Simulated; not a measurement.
# MgBiS3 (built on the sites of a database entry of BaBiO3): following an unstable mode, part 3 of 3

Wanted: the energy along a soft mode of MgBiS3 (built on the sites of a database entry of BaBiO3) and the structure at the end.

DFT RPBE, scalar-relativistic, plane waves, PAW.

So far. Step 4 (The mode frozen in, largest atomic shift 0.6 Å): The run ends at a pressure of 0.44 GPa, with forces up to 1.7 eV/Å. Step 5 (Energy along the mode, all amplitudes (two of the runs …): The lowest of the steps tried is the last one, at 0.6 Å, 161 meV/atom below the parent; the bottom of the well need not coincide with a step.

The structure was built from a prototype and need not be the compound's stable phase.

### Step 7. The new phase in its own primitive cell

The relaxed structure is symmetrised, reduced to its primitive cell and relaxed tightly, as its phonons need.

File input.yaml:

```yaml
crystal:
  lattice:
    - [3.7368710794, 2.1574835236, 4.1478029889]
    - [-3.7368710794, 2.1574835236, 4.1478029889]
    - [0.0, -4.3149670472, 4.1478029889]
  atoms:
    - { symbol: Mg, position: [0.3066895466, 0.3066895466, 0.3066895466] }
    - { symbol: Bi, position: [0.008098218, 0.008098218, 0.008098218] }
    - { symbol: S, position: [0.5616270995, 0.0566202835, 0.0566202835] }
    - { symbol: S, position: [0.0566202835, 0.0566202835, 0.5616270995] }
    - { symbol: S, position: [0.0566202835, 0.5616270995, 0.0566202835] }
kpoints:
  mp_grid: { grid: [6, 6, 6] }
hamiltonian:
  xc: rpbe
scf:
  occupations: { method: methfessel_paxton, width: 0.2 }
output:
  forces: true
  stress: true
  eigenvalues: true
relax:
  adjacent_minimum: "off"
  f_tol: 0.001
  max_steps: 60
  cell: { stress_tol: 0.01 }
```

Launch:

```bash
$ dft run input.yaml --threads 8 --pin off --max-ram 14336MiB --backend cpu --events-out ev --progress --plain --runs-dir out
```

Numbers of over 12 decimals in the logs are rounded to 6 here.

The log of the run:

```text
[...]
Crystal: 5 atoms, lattice volume = 200.643 Å³
Basis set: ecut = 420 eV, 3901 PW (Γ), exchange–correlation on 90×90×90 points (8 copies of the dense FFT grid, shifted against one another)
Bands: 27, of which v1, the nominal top of the filled ones, is band 22 counted from 1 (21 counted from 0)
Symmetry: 6 space group operations
[...]
k-points: 32 of 216 (time reversal used)
[...]
cell:  # Å, volume = 194.2638 Å³
    - [3.741221, 2.159995, 4.006587]
    - [-3.741221, 2.159995, 4.006587]
    - [-1.7484631126027277e-17, -4.319989, 4.006587]
  atoms:
    - { symbol: Mg, position: [0.311583, 0.311583, 0.311583] }
    - { symbol: Bi, position: [0.00810148, 0.00810148, 0.00810148] }
    - { symbol: S, position: [0.556799, 0.056586, 0.056586] }
    - { symbol: S, position: [0.056586, 0.056586, 0.556799] }
    - { symbol: S, position: [0.056586, 0.556799, 0.056586] }
[key lines of the parts left out:]
SCF converged after 6 iterations
Free energy (F): -17056.719558 eV
Fermi energy:    1.335728 eV
P = ⅓ Tr σ = 0.0002 GPa (0.002 kbar)
```

It took 13 s on 8 threads of Intel Xeon Platinum 8488C (Sapphire Rapids), shared host; peak memory 0.76 GiB; 89 s of CPU time.

Step by step:

```csv
step,energy less that of the first step (eV),largest force component (eV/Å),pressure (GPa),volume (Å³)
1,0.0000,0.0155,-0.02,200.64
2,0.0000,0.0102,0.00,200.56
3,-0.0001,0.0091,0.00,200.34
4,-0.0008,0.0237,0.03,195.60
5,-0.0011,0.0094,0.02,194.77
6,-0.0011,0.0028,0.01,194.20
7,-0.0011,0.0006,0.00,194.26
8*,-0.0008,0.0006,0.00,194.26
```

Relaxation steps marked * repeat the geometry before them on a plane-wave basis chosen anew for their cell, so energy and pressure can jump there.

Forces are held to the 6 operations that the run works with; a distortion that breaks them can't arise in this run.

| conventional cell, symmetrised | before | after | change |
| --- | --- | --- | --- |
| a (Å) | 7.474 | 7.482 | +0.1 % |
| b (Å) | 7.474 | 7.482 | +0.1 % |
| c (Å) | 12.443 | 12.020 | -3.4 % |
| volume (Å³/atom) | 40.13 | 38.85 | -3.2 % |

The atoms that moved most (Å, as changes of fractional coordinates times the final cell):

```
atom      dx      dy      dz  length
 Mg1   0.000   0.000   0.059   0.059
  S5   0.018  -0.010  -0.020   0.029
  S3  -0.018  -0.010  -0.020   0.029
  S4   0.000   0.021  -0.020   0.029
```

This step gave:

* pressure: 1.75e-4 GPa
* volume per atom: 38.85 Å³

The largest force component left is 0.60 meV/Å and the pressure is 0.000 GPa, within the tolerances set. The cell now holds 38.85 Å³/atom.

### Step 8. Modes of the new phase, k-mesh 6×6×6

A relaxed structure may still be a saddle point, so its zone-centre modes are computed. No field response is asked, since the mesh shows no gap.

File input.yaml:

```yaml
crystal:
  lattice:
    - [3.7412205976, 2.1599947191, 4.0065869432]
    - [-3.7412205976, 2.1599947191, 4.0065869432]
    - [0.0, -4.3199894383, 4.0065869432]
  atoms:
    - { symbol: Mg, position: [0.3115831839, 0.3115831839, 0.3115831839] }
    - { symbol: Bi, position: [0.0081014841, 0.0081014841, 0.0081014841] }
    - { symbol: S, position: [0.5567991135, 0.0565858248, 0.0565858248] }
    - { symbol: S, position: [0.0565858248, 0.0565858248, 0.5567991135] }
    - { symbol: S, position: [0.0565858248, 0.5567991135, 0.0565858248] }
kpoints:
  mp_grid: { grid: [6, 6, 6] }
hamiltonian:
  xc: rpbe
scf:
  occupations: { method: methfessel_paxton, width: 0.2 }
output:
  eigenvalues: true
phonons:
  method: dfpt
```

The log of the run:

```text
[...]
Crystal: 5 atoms, lattice volume = 194.264 Å³
Basis set: ecut = 420 eV, 3811 PW (Γ), exchange–correlation on 80×80×80 points (8 copies of the dense FFT grid, shifted against one another)
Bands: 27, of which v1, the nominal top of the filled ones, is band 22 counted from 1 (21 counted from 0)
Symmetry: 6 space group operations
k-points: 112 of 216 (irreducible under 1 space group operation, time reversal used)
[...]
SCF iter   1: F=—  HF=-17056.722334 eV  |F-HF|=—  |Δ(HF+E_count)|=         —  Δρ=3.33e-3  dr2=3.32e-2  ethr=1.77e-3  ⟨swp⟩=6.8  Hψ=14507  notcnv=0
[...]
SCF iter  10: F=-17056.719558 eV  HF=-17056.719558 eV  |F-HF|=3.64e-12  |Δ(HF+E_count)|=  4.37e-11  S|Δr|=    0.00e0  Δρ=6.49e-8  dr2=7.74e-12  ethr=1.00e-12  ⟨swp⟩=11.5  Hψ=19627  notcnv=0
SCF 1 converged in 10 iterations: F = -17056.719558 eV  dr2 = 7.74e-12
[...]
DFPT response loops at Γ: preconditioner auto → none (partly filled bands, converged f_vac=0.265); β = 0.50; Broyden in place of MSR1
SCF converged after 10 iterations
[...]
Free energy (F): -17056.719558 eV
[...]
Internal energy: -17056.705026 eV  (E = F + TS)
E sigma→0 (E₀):  -17056.715925 eV
Entropy (-TS):   -0.014531 eV (-2.906 meV/atom)
Fermi energy:    1.335727 eV
[...]
--- Band table (eV; the first three rows and the last of 112) ---
  k-point 0: bands = [... 18 lower, 0.2650, 1.0062, 1.0062, 1.4851, 4.2976, 5.5134, 6.5246, 6.5246, ... 1 higher]
  k-point 1: bands = [... 18 lower, 0.3050, 0.8646, 0.9607, 1.4054, 4.4662, 5.6133, 6.1772, 6.5492, ... 1 higher]
  k-point 2: bands = [... 18 lower, 0.3908, 0.7546, 0.8014, 1.2959, 4.7745, 5.0183, 6.0723, 6.5899, ... 1 higher]
  k-point 111: bands = [... 18 lower, 1.1301, 1.1301, 1.6228, 1.6493, 3.0939, 3.7419, 3.7419, 5.1059, ... 1 higher]
--- Phonons (Γ-DFPT): 6 representative perturbations + reference, on 112 of 216 k-points (Σ response iterations 18) ---
  k mesh reduced under 1 symmetry operation, with k and −k counted as one. Each operation leaves every solved perturbation unchanged. A smaller set is not used because it would not reduce the number of displacements times k-points to solve
  ASR residual: 1.042e-4 → 0.000e0 eV/Å²; symmetrization residual: 1.212e-5 eV/Å²
  ASR residual per site (eV/Å²): 1.03e-5 6.31e-5 1.01e-4 1.04e-4 1.01e-4
[...]
non-analytic LO–TO correction: not included (Born effective charges unavailable; polar crystals: no LO–TO splitting at Γ)
```

It took 35 s on 8 threads; peak memory 2.2 GiB; 4.1 min of CPU time.

Numbers from this step:

| Quantity | Value |
| --- | --- |
| sum-rule residual before enforcement | 1.04e-4 eV/Å² |
| point group | 3m |
| highest optical mode at the zone centre (no LO-TO term) | 338.6 cm⁻¹ |
| lowest optical zone-centre mode | -35.62 cm⁻¹ |

Patterns of degenerate modes are one choice out of their space. Modes at Γ, with each element's share of the kinetic energy (negative means imaginary):

```
mode  frequency (cm⁻¹)  symmetry  Mg %  Bi %  S %
   1             -35.6        A2     0     0  100
   2               0.0  acoustic     7    63   29
   3               0.0  acoustic     7    63   29
   4               0.0  acoustic     7    63   29
   5              66.8         E     8    24   68
   6              66.8         E     8    24   68
   7              83.0         E    22     0   78
   8              83.0         E    22     0   78
   9             101.1        A1    39    26   35
  10             185.4         E     9    12   79
  11             185.4         E     9    12   79
  12             233.2        A1    23    10   67
  13             335.0        A1    30     1   69
  14             338.6         E    54     0   46
  15             338.6         E    54     0   46
```

Displacements in mode 1 (-35.6 cm⁻¹), the largest set to 1:
```
Mg1  0.00  0.00  0.00
Bi2  0.00  0.00  0.00
S3  -0.50  0.87  0.00
S4   1.00  0.00  0.00
S5  -0.50 -0.87  0.00
```

Displacements in mode 7 (83.0 cm⁻¹), the largest set to 1:
```
Mg1 -1.00  0.51  0.00
Bi2  0.01  0.00  0.00
S3   0.19 -0.96  0.44
S4   0.99  0.26  0.37
S5  -0.47  0.34 -0.81
```

Before it was imposed, the acoustic sum rule was missed by 1.0e-4 eV/Å². Small misses are needed for a sound result but don't prove that mesh and cutoff are converged. The lowest optical mode is imaginary, 35.6i cm⁻¹, so the energy falls along it.

### Step 9. What came out

* unstable mode of the parent: q = (0, 0, 0), 193i cm⁻¹
* depth at the lowest point sampled: 161 meV/atom
* largest atomic shift at that point: 0.6 Å
* space group reached (within 0.01 Å): R3m
* energy gained over the parent (first relaxation, on the mesh of the frozen mode): 494 meV/atom
* volume per atom, phase reached: 38.9 Å³
* lowest optical zone-centre mode, phase reached: -35.6 cm⁻¹
* highest optical mode at the zone centre (no LO-TO term), phase reached: 339 cm⁻¹

Along this mode the structure falls into R3m, 494 meV/atom below the parent. At the parent's cell the well is 160.9 meV/atom deep on the steps tried, with its lowest point at a shift of 0.6 Å. That is the last step tried, so the steps alone don't bracket the bottom of the well. Relaxing atoms and cell changes the gain by +333.31 meV/atom against the lowest step (energies at zero smearing). Most of the total comes from this relaxation. The new phase still has an imaginary mode at the zone centre of its cell, so it is a saddle point on the way to a lower structure. Of the 6 patterns followed to their end from this parent, this one ends 210 meV/atom above the lowest, Amm2. Each path keeps the symmetry of its pattern, so a lower phase may lie along a pattern not tried. With no gap, or one that is small against the smearing, the frequencies hang on the k mesh and the smearing, most of all near Kohn anomalies. The phonon runs are without spin polarisation, although the cell has an odd electron count. Spin-orbit coupling is left out, which can matter for the heavy elements here. The starting cell was built on a prototype and not taken from a measurement, so the phase need not exist.

[Logs are printed without paths, hosts, clocks, repeated set-up lines and the standing remarks that a program may print on its own settings, such as how far it seeks lower states.]

[Hosts, paths, dates, database ids (printed as entryN), source tags and the programs' standing remarks are cut or masked in the printed files.]
